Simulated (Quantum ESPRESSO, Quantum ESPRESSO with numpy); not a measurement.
## Cd2TeS (invented, CuAu-ordered zincblende type): Seebeck coefficient, 300 K against p-type doping, fitted and tested on a withheld row

System: Cd2TeS (invented, CuAu-ordered zincblende type), 1 S, 1 Te and 2 Cd in the cell, space group P-4m2. Cell as run: a = 4.364, b = 4.364, c = 6.131 Å, angles 90.0, 90.0, 90.0°, 4 atoms. From the study “Carriers in Cd2TeS (invented, CuAu-ordered zincblende type)”.

Method: DFT PBEsol, scalar-relativistic, plane waves, PseudoDojo norm-conserving pseudopotentials (Quantum ESPRESSO 7.5). Settings shared by all rows: cutoff 102 Ry. Semilocal functionals usually give gaps that are too small, and light masses that are too light along with them. Spin–orbit coupling is left out, which can shift and split bands of the heavier elements. The structure was built on a prototype and is not known to exist; its stability against other structures was not tested.

Mean of the diagonal.

Computed values, one withheld:

```csv
p-type doping (cm⁻³),"Seebeck coefficient, 300 K (μV/K)"
1.000e17,738.6
1.000e18,?
3.000e18,448.1
1.000e19,345.5
3.000e19,254.4
1.000e20,162.9
3.000e20,98.2
1.000e21,63.2
```

Q: What Seebeck coefficient, 300 K should the row at p-type doping = 1.000e18 cm⁻³ hold? Fit a suitable law to the other rows.

**Law.** For a non-degenerate semiconductor the Seebeck coefficient moves by (k/e) ln 10 = 198 μV/K for each decade of carriers, a straight line in log10 n. Only rows with |S| over 200 μV/K (a picked bound, near the onset of degeneracy) and past any maximum of |S| are used. In symbols, S = c0 + c1 log10 n, with Seebeck coefficient, 300 K in μV/K.

**Fit.** Least squares on 4 rows: the means are 18.4885 for log10 n and 446.65 for the value; the sums about the means are Sxx = 3.45453 and Sxy = -676.362. So c1 = Sxy/Sxx = -195.79 and c0 = 446.65 − c1 × 18.4885 = 4066.51.

```csv
p-type doping (cm⁻³),log10 n,computed,fit,computed − fit
1.000e17,17,738.6,738.08,0.52
3.000e18,18.477,448.1,448.90,-0.80
1.000e19,19,345.5,346.50,-1.00
3.000e19,19.477,254.4,253.11,1.29
```

The slope is -196 μV/K a decade, 99 % of the non-degenerate 198.

**Prediction.** At p-type doping = 1.000e18 cm⁻³, log10 n = 18, so the law predicts 542.29 μV/K. The computed value is 542.4 μV/K, 0.11 above the prediction (under 0.1 % of it). The row lies between fitted rows, so this is an interpolation. The miss is smaller than the rms residual of the fit, 0.95.

Wall times in the study that this comes from, which may hold more runs than are used here (Quantum ESPRESSO's pw.x, PBEsol, Cd2TeS, 4 atoms, cutoff 102 Ry), all on 4 MPI ranks of Arm Neoverse V2, shared host:

| run | k-mesh | dense mesh | runs | wall time |
| --- | --- | --- | --- | --- |
| SCF | 4×4×4 | – | 1 | 32 s |
| cell relaxation | 6×6×4 | – | 1 | 14 min |
| SCF | 6×6×4 | – | 1 | 73 s |
| states at fixed density | 14×14×10 | 14×14×10 | 1 | 4.3 min |
| bands at fixed density | – | – | 2 | 88 s to 3 min each |

Each time is that of one step. Some steps read the files of earlier runs, which need not all be listed here.

[Launcher and loader lines and one remark on files are left out of these logs.]

[Logs are printed without paths, hosts, clocks, repeated set-up lines and the standing remarks that a program may print on its own settings, such as how far it seeks lower states.]

[Hosts, paths, dates, database ids (printed as entryN), source tags and the programs' standing remarks are cut or masked in the printed files.]
